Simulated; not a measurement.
# Ru/BeO/Ir: conductance for both polarities, part 5 of 6

Wanted: the change of resistance of Ru/BeO/Ir with the barrier's polarity. The lower electrode is Ru hcp(0001), the upper one Ir fcc(111); the barrier is BeO wurtzite(0001) (whole bilayers). In the first transport cell, after relaxation, the nearest pair of electrode and barrier is Ru–O at 2.14 Å, along the normal, at the lower face and Ir–Be at 2.51 Å, along the normal, at the upper one. All share a net of side 2.71 Å, which strains the lower electrode by -0.4 %, the upper one by -1.0 % and the barrier by +0.0 %, against typed lattice constants near PBE's. The first steps treat the bulk electrodes alone.

PBE DFT, plane waves, PAW files (the session's first sound run).

So far, transmission at the Fermi level (a spin, zone mean): step 5 (transmission over a wide range of energy, polarity O face on the lower …) 6.2e-5; step 6 (conductance on a fine mesh, polarity O face on the lower electrode, gap between …) 5.1e-5. Also channels of the lower lead: step 5 1.41; step 6 1.34.

### Step 8. T(E) of the junction, polarity Be face on the lower electrode, gap between the electrodes 11.92 Å

This step: PBE DFT, plane waves, PAW files; ballistic transmission by layer matching between semi-infinite leads.

System of this step: Ru/BeO/Ir. The cell holds 27 atoms: 11 Ru, 4 Be, 4 O and 8 Ir. Its edges and angles: a = 2.710 Å, b = 2.710 Å, c = 63.083 Å, α = 90.0°, β = 90.0°, γ = 120.0°. Regions: left electrode, 11 atoms (11 Ru); barrier, 8 atoms (4 Be and 4 O); right electrode, 8 atoms (8 Ir). Vacuum lies along c.

A wide window again for the changed junction, to set beside the first polarity.

input.yaml reads:

```yaml
crystal:
  lattice:
    - [2.71, 0.0, 0.0]
    - [-1.355, 2.3469288443, 0.0]
    - [0.0, 0.0, 63.0833987957]
  atoms:
    - { symbol: Ru, position: [0.33333333, 0.66666667, 0.1109642177] }
    - { symbol: Ru, position: [0.0, 0.0, 0.1450974084] }
    - { symbol: Ru, position: [0.33333333, 0.66666667, 0.179230599] }
    - { symbol: Ru, position: [0.0, 0.0, 0.2133637897] }
    - { symbol: Ru, position: [0.33333333, 0.66666667, 0.2474969803] }
    - { symbol: Ru, position: [0.0, 0.0, 0.281630171] }
    - { symbol: Ru, position: [0.33333333, 0.66666667, 0.3157633616] }
    - { symbol: Ru, position: [0.0, 0.0, 0.3498965522] }
    - { symbol: Ru, position: [0.33333333, 0.66666667, 0.3840297429] }
    - { symbol: Ru, position: [0.0, 0.0, 0.4181629335] }
    - { symbol: Ru, position: [0.33333333, 0.66666667, 0.4516540936] }
    - { symbol: Be, position: [0.33333333, 0.66666667, 0.4935651818] }
    - { symbol: O, position: [0.66666667, 0.33333333, 0.5016954637] }
    - { symbol: Be, position: [0.66666667, 0.33333333, 0.5285798021] }
    - { symbol: O, position: [0.33333333, 0.66666667, 0.5366899996] }
    - { symbol: Be, position: [0.33333333, 0.66666667, 0.5634959384] }
    - { symbol: O, position: [0.66666667, 0.33333333, 0.571610019] }
    - { symbol: Be, position: [0.66666667, 0.33333333, 0.5985592943] }
    - { symbol: O, position: [0.33333333, 0.66666667, 0.6059946232] }
    - { symbol: Ir, position: [0.33333333, 0.66666667, 0.6405483455] }
    - { symbol: Ir, position: [0.66666667, 0.33333333, 0.6752656632] }
    - { symbol: Ir, position: [0.0, 0.0, 0.7108940164] }
    - { symbol: Ir, position: [0.33333333, 0.66666667, 0.7465223695] }
    - { symbol: Ir, position: [0.66666667, 0.33333333, 0.7821507227] }
    - { symbol: Ir, position: [0.0, 0.0, 0.8177790759] }
    - { symbol: Ir, position: [0.33333333, 0.66666667, 0.8534074291] }
    - { symbol: Ir, position: [0.66666667, 0.33333333, 0.8890357823] }
kpoints:
  mp_grid: { grid: [12, 12, 1] }
scf:
  occupations: { method: fermi_dirac, width: 0.1 }
  max_iter: 150
hamiltonian:
  xc: pbe
output:
  transmission:
    kmesh: [18, 18]
    e_range: [-2, 3]
    de: 0.1
    leads: [[4, 6], [23, 24]]
  dos: { projected: true, e_range: [-6, 5], de: 0.05 }
  write_potential: true
  write_density: true
  volumetric_format: npy
```

Launch:

```console
$ dft run input.yaml --threads 4 --pin off --max-ram 12288MiB --backend cpu --events-out ev --progress --plain --runs-dir out
```

Numbers of over 12 decimals in the logs are rounded to 6 here.

Log:

```text
[...]
Crystal: 27 atoms, lattice volume = 401.222 Å³
Basis set: ecut = 420 eV, 7909 PW (Γ)
Bands: 207, of which v1, the nominal top of the filled ones, is band 172 counted from 1 (171 counted from 0)
Symmetry: 6 space group operations
[...]
k-points: 19 of 144 (time reversal used)
[...]
SCF iter   1: F=—  HF=-162801.173873 eV  |F-HF|=—  |Δ(HF+E_count)|=         —  Δρ=6.66e-2  dr2=5.45e3  ethr=1.77e-3  ⟨swp⟩=7.1  Hψ=16208  notcnv=0  defer=60
[...]
SCF iter  12: F=-162796.640062 eV  HF=-162796.640062 eV  |F-HF|=1.03e-8  |Δ(HF+E_count)|=   9.78e-9  Δρ=9.55e-7  dr2=1.20e-8  ethr=2.91e-11  ⟨swp⟩=10.3  Hψ=10478  notcnv=0
SCF 1 converged in 12 iterations: F = -162796.640062 eV  dr2 = 1.20e-8
[...]
transmission: 241 of 2405 steps passed
transmission: 481 of 2405 steps passed
[...]
transmission: 2405 of 2405 steps passed
[...]
SCF converged after 12 iterations
Free energy (F): -162796.640062 eV
[...]
Internal energy: -162796.050513 eV  (E = F + TS)
E sigma→0 (E₀):  -162796.345288 eV
Entropy (-TS):   -0.589548 eV (-21.835 meV/atom)
Fermi energy:    16.204575 eV
[...]
--- Band table (eV; the first three rows and the last of 19) ---
  k-point 0: bands = [... 168 lower, 15.0257, 15.0257, 15.0714, 15.0714, 15.2469, 15.2469, 15.3465, 15.3465, ... 31 higher]
  k-point 1: bands = [... 168 lower, 14.8553, 14.9002, 15.0274, 15.0734, 15.1663, 15.1671, 15.1887, 15.2016, ... 31 higher]
  k-point 2: bands = [... 168 lower, 14.6980, 14.7530, 14.7631, 14.9649, 14.9860, 15.0346, 15.1194, 15.1459, ... 31 higher]
  k-point 18: bands = [... 168 lower, 16.4374, 16.4396, 16.4754, 16.7221, 16.7361, 16.7456, 16.8040, 16.9969, ... 31 higher]
--- Transmission ---
  basis      : 55 plane waves across, 65 finite elements along
  points     : 37, standing for a mesh of 18 x 18
[...]
channels       : 1.413580e0 a spin
[...]
slowest decay  : 0.0886 /Å at (0.2778, 0.1667)
[...]
channels       : 1.487654e0 a spin
[...]
slowest decay  : 0.0556 /Å at (0.3333, 0.3333)
  junction   : crystal 0 to crystal 1, 17.39 to 47.52 Å
    transmission   : 8.387075e-5 a spin
[...]
```

It took 2.7 min on 4 threads of Arm Neoverse V1, shared host; peak memory 2.9 GiB.

This step gave:

```
free energy                                         : -162796.6401 eV
Fermi energy                                        : 16.20 eV
transmission at the Fermi level (a spin, zone mean) : 8.39e-5
channels of the lower lead                          : 1.414
channels of the upper lead                          : 1.488
potential step in the lower lead                    : 48.9 meV
potential step in the upper lead                    : 11.7 meV
```

One spin. Table of transmission, zone mean by energy, zero at the Fermi level:

energy (eV), transmission, zone mean and a bar:
```
    -2.00    0.00053 ##############################
    -1.90    0.00044 #########################
    -1.70    0.00035 ###################
    -1.60    0.00026 ##############
    -1.50    0.00018 #########
    -1.30    0.00008 ###
    -1.20    0.00009 ###
    -1.10    0.00006 ##
    -0.90    0.00014 #######
    -0.80    0.00004 #
    -0.60    0.00008 ###
    -0.50    0.00014 ######
    -0.40    0.00010 ####
    -0.20    0.00009 ####
    -0.10    0.00006 ##
     0.00    0.00008 ###
     0.20    0.00005 #
     0.30    0.00005 #
     0.40    0.00005 #
     0.60    0.00003 
     0.70    0.00005 #
     0.80    0.00005 #
     1.00    0.00006 ##
     1.10    0.00007 ##
     1.20    0.00007 ##
     1.40    0.00006 ##
     1.50    0.00006 ##
     1.60    0.00006 ##
     1.80    0.00005 #
     1.90    0.00005 #
     2.10    0.00006 ##
     2.20    0.00006 ##
     2.30    0.00006 ##
     2.50    0.00005 #
     2.60    0.00005 #
     2.70    0.00006 ##
     2.90    0.00009 ####
     3.00    0.00009 ###
```

One spin. Open channels, zone mean against energy, zero at the Fermi level:

```csv
energy (eV),lower lead,upper lead
-2.00,1.46,1.68
-1.80,1.66,1.70
-1.70,1.76,1.77
-1.50,1.72,1.68
-1.30,1.66,1.72
-1.10,1.51,1.52
-1.00,1.47,1.46
-0.80,1.54,1.50
-0.60,1.60,1.58
-0.40,1.45,1.54
-0.30,1.36,1.47
-0.10,1.41,1.38
0.00,1.41,1.49
0.10,1.43,1.62
0.20,1.30,1.75
0.40,1.43,1.73
0.60,1.45,1.95
0.80,1.67,1.86
0.90,1.75,1.65
1.10,1.83,1.16
1.30,1.94,1.03
1.40,2.12,0.806
1.60,1.61,0.657
1.80,1.11,0.741
2.00,0.574,0.778
2.10,0.574,0.722
2.30,0.648,0.741
2.50,0.630,0.741
2.70,0.759,0.796
2.80,0.759,0.796
3.00,0.759,0.833
```

Transmission over k1 and k2. At 0.0000 eV from the Fermi level; zeros and values more than six decades under the largest are shown at that floor.

log10 of the mean of each cell; the least values stand at a floor. Values, 12 rows by 16 columns:
```
-3.9 -4.0 -4.7 -4.5 -8.8 -8.8 -4.4 -5.0 -3.9 -4.0 -4.9 -5.1 -3.6 -3.8 -5.3 -4.9
-4.7 -4.4 -6.1 -5.3 -5.3 -6.5 -6.2 -5.1 -6.4 -4.8 -4.4 -4.8 -4.9 -5.2 -5.2 -4.8
-5.3 -8.8 -5.5 -4.5 -4.4 -4.8 -4.9 -4.7 -4.4 -4.8 -6.6 -5.8 -3.6 -3.8 -5.0 -3.4
-4.9 -8.8 -6.8 -5.0 -4.9 -4.5 -4.1 -4.1 -4.4 -4.9 -5.2 -7.1 -6.0 -4.9 -5.3 -5.1
-4.2 -4.4 -5.7 -4.9 -4.8 -4.1 -3.7 -3.2 -3.2 -3.9 -4.4 -4.9 -5.1 -4.4 -4.7 -4.1
-3.6 -4.0 -5.7 -4.6 -4.6 -4.2 -3.7 -2.8 -3.2 -3.0 -3.8 -4.5 -4.5 -4.8 -5.7 -3.8
-3.9 -4.0 -4.8 -4.7 -4.8 -4.9 -4.2 -3.7 -2.9 -3.0 -3.7 -4.1 -4.7 -4.8 -5.5 -4.5
-4.9 -5.2 -4.8 -4.7 -6.7 -5.5 -4.9 -4.4 -3.9 -3.8 -3.9 -4.3 -4.9 -5.3 -7.0 -4.6
-4.5 -3.7 -5.0 -3.9 -4.0 -6.2 -6.3 -4.6 -4.6 -4.9 -4.9 -5.0 -4.5 -4.7 -5.9 -8.8
-4.4 -3.7 -5.1 -4.0 -3.9 -4.9 -4.3 -5.0 -4.7 -4.8 -5.3 -5.1 -4.7 -4.9 -5.7 -4.3
-4.2 -5.2 -5.2 -3.9 -3.9 -5.5 -5.0 -4.2 -4.3 -5.1 -4.7 -8.8 -8.8 -4.7 -5.1 -4.2
-3.6 -4.0 -5.0 -3.9 -3.9 -4.9 -4.9 -3.8 -3.6 -4.0 -4.6 -5.1 -5.5 -4.6 -4.8 -3.8
```
Columns: k1 (b1) from -0.5 to 0.444; rows upwards: k2 (b2) from -0.5 to 0.444.

Open channels of the lower lead over k1 and k2. At 0.0000 eV from the Fermi level.

Values, 12 rows by 16 columns, each cell a mean:
```
2.41 3.00 2.33 0.56 0.00 0.00 0.52 2.15 3.00 2.56 1.00 1.00 1.00 1.00 1.00 1.00
1.07 1.67 1.44 0.85 0.67 0.67 0.67 0.96 1.67 1.52 1.00 1.00 1.00 1.00 1.00 1.00
0.89 0.00 0.33 1.44 2.00 2.00 2.00 2.00 1.93 1.11 0.22 0.30 0.85 1.00 1.00 1.00
0.89 0.00 0.33 1.44 2.00 2.00 2.00 2.00 2.00 1.93 1.33 0.37 0.19 0.78 1.00 1.00
1.67 1.37 0.56 1.44 2.00 2.00 2.00 2.30 2.30 2.00 2.00 1.70 0.78 0.78 1.52 1.67
3.00 2.85 1.89 1.44 2.00 2.00 2.00 2.89 2.96 2.52 2.00 2.00 1.81 1.22 2.56 3.00
2.33 2.33 1.89 0.85 1.22 1.89 2.00 2.00 2.67 2.52 2.00 2.00 2.00 1.33 0.74 2.15
1.00 1.00 1.00 0.56 0.19 1.00 1.85 2.00 2.00 2.00 2.00 2.00 2.00 1.33 0.22 0.30
1.00 1.00 1.00 1.00 0.63 0.11 0.52 1.56 2.00 2.00 2.00 2.00 2.00 1.33 0.22 0.00
1.00 1.00 1.00 1.00 1.00 0.78 0.67 0.96 1.33 1.33 1.33 1.33 1.33 1.11 0.74 0.67
1.59 1.00 1.00 1.00 1.00 1.00 1.00 2.78 2.85 1.37 0.22 0.00 0.00 0.67 2.56 3.00
2.93 2.04 1.00 1.00 1.00 1.00 1.00 2.78 3.00 2.56 0.89 0.67 0.67 0.89 1.52 2.85
```
Columns: k1 (b1) from -0.5 to 0.444; rows upwards: k2 (b2) from -0.5 to 0.444.

Open channels of the upper lead over k1 and k2. At 0.0000 eV from the Fermi level.

Values, 12 rows by 16 columns, each cell a mean:
```
1.67 1.52 1.33 1.56 1.00 1.00 1.52 1.37 1.67 1.52 1.00 1.15 1.15 1.00 1.26 1.04
1.07 1.67 1.78 1.85 1.30 1.00 1.00 1.89 1.67 1.67 1.44 1.15 1.15 0.56 1.11 1.04
1.00 1.00 1.22 1.81 2.00 2.00 2.00 2.00 2.00 1.78 1.00 1.00 1.00 1.00 1.26 1.04
1.00 1.00 1.00 1.44 2.00 2.00 2.00 2.00 2.00 1.93 1.44 1.00 1.00 1.00 1.26 1.04
1.37 1.59 1.33 1.63 2.00 2.00 2.00 2.00 2.00 2.00 2.00 1.70 1.33 1.78 1.22 1.30
1.96 1.59 1.56 2.00 2.00 2.00 2.00 2.00 2.00 2.00 2.00 2.00 2.00 2.00 1.22 1.89
1.67 1.52 1.33 1.85 1.67 1.89 2.00 2.00 2.00 2.00 2.00 2.00 2.00 1.78 1.67 1.37
1.00 1.00 1.11 1.19 1.00 1.22 1.85 2.00 2.00 2.00 2.00 2.00 2.00 1.33 1.00 1.30
1.00 1.15 1.44 1.00 1.00 1.00 1.00 1.89 2.00 2.00 2.00 2.00 2.00 1.56 1.07 1.00
1.00 1.00 0.78 0.63 1.00 1.00 1.52 1.96 2.00 1.85 1.33 1.33 1.70 2.00 1.74 1.67
1.30 1.15 1.44 1.00 1.37 1.22 1.00 1.30 1.37 1.59 1.22 1.00 1.00 1.67 1.22 1.30
1.96 1.52 1.00 1.00 1.00 1.00 1.00 1.89 1.96 1.59 1.22 1.00 1.00 1.22 1.07 1.89
```
Columns: k1 (b1) from -0.5 to 0.444; rows upwards: k2 (b2) from -0.5 to 0.444.

Projected DOS an atom over height of the atomic layer and energy from the Fermi level. Layers: Ru Ru Ru Ru Ru Ru Ru Ru Ru Ru Ru Be O Be O Be O Be O Ir Ir Ir Ir Ir Ir Ir Ir; projections on atoms miss part of the total, and the computed bands can run out at the top of the range; a column is the mean of 2 neighbouring layers, the last of those left over.

Ten even steps from '_' (0.00 states/eV) to '@' (1.95 states/eV), each cell a mean:
```
____________________________
____________________________
..........______________..__
..........__________........
..........__________........
............__________......
==++++++++::________........
%%@@@@@@%%--______--======--
##++++++++--______--######**
**========--______::++++++##
++========--______--======**
**========--______::======##
**********--______--======##
@@%%##%%##**______::++**++##
%%%%%%%%##++______--======##
##%%%%%%##--______======++%%
==========::______==######@@
##########--__..::==%%%%####
++********::..--++++******==
**++++++**----++==**++++**++
**%%####%%::----::++========
--********__==::::++====++--
```
Columns: height of the atomic layer (Å) from 8.08 to 56.1 (not evenly spaced); rows upwards: energy from the Fermi level (eV) from -6 to 5.

At the Fermi level the transmission is 8.4e-5, as a zone mean for one spin on this coarse mesh. At the Fermi level the layers of this cell's barrier hold from 2.2e-4 to 0.072 states an eV and atom. In the worse lead the potential repeats within 49 meV, which the program flags as too much for a lead, so G carries that doubt.

### Step 9. Conductance on a fine mesh, polarity Be face on the lower electrode, gap between the electrodes 11.92 Å

The conductance of the changed junction, on the mesh and energies of the first conductance run.

Changes to input.yaml since step 8:

```diff
@@ -42,9 +42,5 @@
   transmission:
-    kmesh: [18, 18]
-    e_range: [-2, 3]
-    de: 0.1
+    kmesh: [36, 36]
+    e_range: [-0.26, 0.27]
+    de: 0.0375
     leads: [[4, 6], [23, 24]]
-  dos: { projected: true, e_range: [-6, 5], de: 0.05 }
-  write_potential: true
-  write_density: true
-  volumetric_format: npy
```

Log:

```text
[...]
Crystal: 27 atoms, lattice volume = 401.222 Å³
Basis set: ecut = 420 eV, 7909 PW (Γ)
Bands: 207, of which v1, the nominal top of the filled ones, is band 172 counted from 1 (171 counted from 0)
Symmetry: 6 space group operations
[...]
k-points: 19 of 144 (time reversal used)
[...]
SCF iter   1: F=—  HF=-162801.173873 eV  |F-HF|=—  |Δ(HF+E_count)|=         —  Δρ=6.66e-2  dr2=5.45e3  ethr=1.77e-3  ⟨swp⟩=7.1  Hψ=16208  notcnv=0  defer=60
[...]
SCF iter  12: F=-162796.640062 eV  HF=-162796.640062 eV  |F-HF|=1.03e-8  |Δ(HF+E_count)|=   9.78e-9  Δρ=9.55e-7  dr2=1.20e-8  ethr=2.91e-11  ⟨swp⟩=10.3  Hψ=10478  notcnv=0
SCF 1 converged in 12 iterations: F = -162796.640062 eV  dr2 = 1.20e-8
[...]
transmission: 801 of 8001 steps passed
transmission: 1601 of 8001 steps passed
[...]
transmission: 8001 of 8001 steps passed
SCF converged after 12 iterations
Free energy (F): -162796.640062 eV
[...]
Internal energy: -162796.050513 eV  (E = F + TS)
E sigma→0 (E₀):  -162796.345288 eV
Entropy (-TS):   -0.589548 eV (-21.835 meV/atom)
Fermi energy:    16.204575 eV
[...]
--- Band table (eV; the first three rows and the last of 19) ---
  k-point 0: bands = [... 168 lower, 15.0257, 15.0257, 15.0714, 15.0714, 15.2469, 15.2469, 15.3465, 15.3465, ... 31 higher]
  k-point 1: bands = [... 168 lower, 14.8553, 14.9002, 15.0274, 15.0734, 15.1663, 15.1671, 15.1887, 15.2016, ... 31 higher]
  k-point 2: bands = [... 168 lower, 14.6980, 14.7530, 14.7631, 14.9649, 14.9860, 15.0346, 15.1194, 15.1459, ... 31 higher]
  k-point 18: bands = [... 168 lower, 16.4374, 16.4396, 16.4754, 16.7221, 16.7361, 16.7456, 16.8040, 16.9969, ... 31 higher]
--- Transmission ---
  basis      : 55 plane waves across, 63 finite elements along
  points     : 127, standing for a mesh of 36 x 36
[...]
filled         : 8.0 meV over the level at which it is neutral
    channels       : 1.344136e0 a spin
[...]
slowest decay  : 0.0535 /Å at (0.3056, 0.0000)
[...]
filled         : 15.3 meV under the level at which it is neutral
    channels       : 1.584877e0 a spin
[...]
slowest decay  : 0.0532 /Å at (0.3333, 0.3333)
  junction   : crystal 0 to crystal 1, 17.39 to 47.52 Å
    transmission   : 6.759506e-5 a spin
[...]
resistance     : 1.0789e1 Ω µm² beyond half of each lead's own
```

It took 4.7 min on 4 threads; peak memory 2.5 GiB.

Numbers from this step:

```yaml
transmission_at_the_fermi_level_a_spin_zone_mean: 6.76e-5
channels_of_the_lower_lead: 1.344
channels_of_the_upper_lead: 1.585
ballistic_conductance_of_the_upper_lead: 1.94e15 S/m²
junction_conductance: 9.27e10 S/m²
error_estimates_by_source_in_the_log_s_order: 0.1, 22.6, 23.3, 62.4, 4.8 %
resistance_area_product_beyond_the_leads: 10.79 Ω um²
```

One spin. Transmission, zone mean against energy, zero at the Fermi level:

```csv
energy (eV),"transmission, zone mean"
-0.260,7.7e-5
-0.223,9.6e-5
-0.185,1.5e-4
-0.147,1.1e-4
-0.110,7.7e-5
-0.072,6.2e-5
-0.035,7.0e-5
0.003,6.8e-5
0.040,1.3e-4
0.077,7.7e-5
0.115,7.1e-5
0.152,3.5e-4
0.190,7.5e-5
0.228,5.7e-5
0.265,5.0e-5
```

One spin. Table of open channels, zone mean by energy, zero at the Fermi level:

```csv
energy (eV),lower lead,upper lead
-0.260,1.43,1.49
-0.223,1.42,1.51
-0.185,1.48,1.54
-0.147,1.46,1.57
-0.110,1.43,1.55
-0.072,1.39,1.57
-0.035,1.35,1.58
0.003,1.34,1.58
0.040,1.31,1.61
0.077,1.31,1.60
0.115,1.40,1.61
0.152,1.37,1.61
0.190,1.35,1.60
0.228,1.33,1.67
0.265,1.32,1.67
```

Transmission over k1 and k2. At 0.0025 eV from the Fermi level; zeros and values more than six decades under the largest are shown at that floor.

log10 of the mean of each cell; the least values stand at a floor. Values, 12 rows by 16 columns:
```
-3.7 -4.1 -4.2 -4.8 -6.6 -5.2 -4.5 -4.0 -3.7 -4.1 -5.1 -4.7 -3.7 -4.1 -5.3 -4.2
-4.7 -4.1 -4.2 -4.3 -6.0 -7.0 -4.6 -4.1 -4.3 -4.3 -4.7 -5.0 -5.0 -5.3 -5.1 -5.0
-5.3 -4.6 -4.4 -4.7 -4.6 -5.1 -5.1 -4.7 -4.5 -4.3 -5.3 -4.9 -3.7 -4.2 -4.7 -3.6
-5.2 -8.8 -6.7 -4.9 -5.1 -4.5 -4.2 -4.3 -4.7 -4.9 -5.7 -8.1 -5.3 -4.7 -5.7 -4.8
-4.6 -4.4 -4.8 -5.0 -4.9 -4.0 -3.7 -3.7 -3.7 -4.1 -4.9 -5.2 -5.0 -4.2 -4.9 -4.7
-3.6 -4.0 -4.4 -4.6 -4.9 -4.0 -3.7 -3.0 -3.2 -3.4 -4.0 -4.8 -4.5 -4.3 -4.2 -3.6
-3.7 -4.1 -4.1 -4.2 -4.7 -4.7 -3.9 -3.5 -3.2 -3.3 -3.7 -4.5 -4.7 -4.7 -4.0 -4.1
-5.0 -5.1 -4.6 -4.9 -6.5 -5.3 -4.9 -4.1 -3.8 -3.7 -3.9 -4.5 -5.1 -5.8 -5.4 -4.5
-4.4 -4.2 -5.0 -4.1 -6.1 -7.6 -5.3 -4.7 -4.8 -4.7 -4.8 -5.1 -4.6 -5.5 -8.8 -6.0
-4.2 -3.8 -5.2 -3.9 -4.0 -4.9 -4.3 -4.5 -4.6 -4.9 -5.2 -5.0 -4.6 -4.7 -4.3 -4.6
-5.0 -5.6 -5.1 -4.7 -5.1 -5.8 -4.8 -4.0 -4.2 -4.1 -5.6 -8.8 -4.9 -4.1 -4.0 -4.3
-3.6 -4.4 -5.0 -3.7 -4.0 -5.1 -4.7 -3.6 -3.6 -4.3 -4.7 -5.4 -5.5 -4.5 -4.6 -3.6
```
Columns: k1 (b1) from -0.5 to 0.472; rows upwards: k2 (b2) from -0.5 to 0.472.

G = 9.3e10 S/m² (1/G = 10.8 Ω µm²), 1.4 times the step before of this kind, a change inside the error estimates. The largest error estimate is 62 %, from the leads' potential steps. In the worse lead the potential repeats within 49 meV, which the program flags as too much for a lead, so G carries that doubt.

### Step 10. Electroresistance

This step: Tunnel electroresistance (G_up - G_down) / G_down from the conductances of both polarities, PBE DFT, plane waves, PAW files.

No new run: the two polarities are divided.

Numbers from this step:

| Item | Value |
| --- | --- |
| conductance, first polarity (S/m²) | 6.43e10 |
| conductance, second polarity (S/m²) | 9.27e10 |
| electroresistance | -31 % |

The two conductances carry error estimates of up to 109 % and 62 %, which the ratio inherits.

[end of part 5 of 6]

[Logs are printed without paths, hosts, clocks, repeated set-up lines and the standing remarks that a program may print on its own settings, such as how far it seeks lower states.]

[Hosts, paths, dates, database ids (printed as entryN), source tags and the programs' standing remarks are cut or masked in the printed files.]
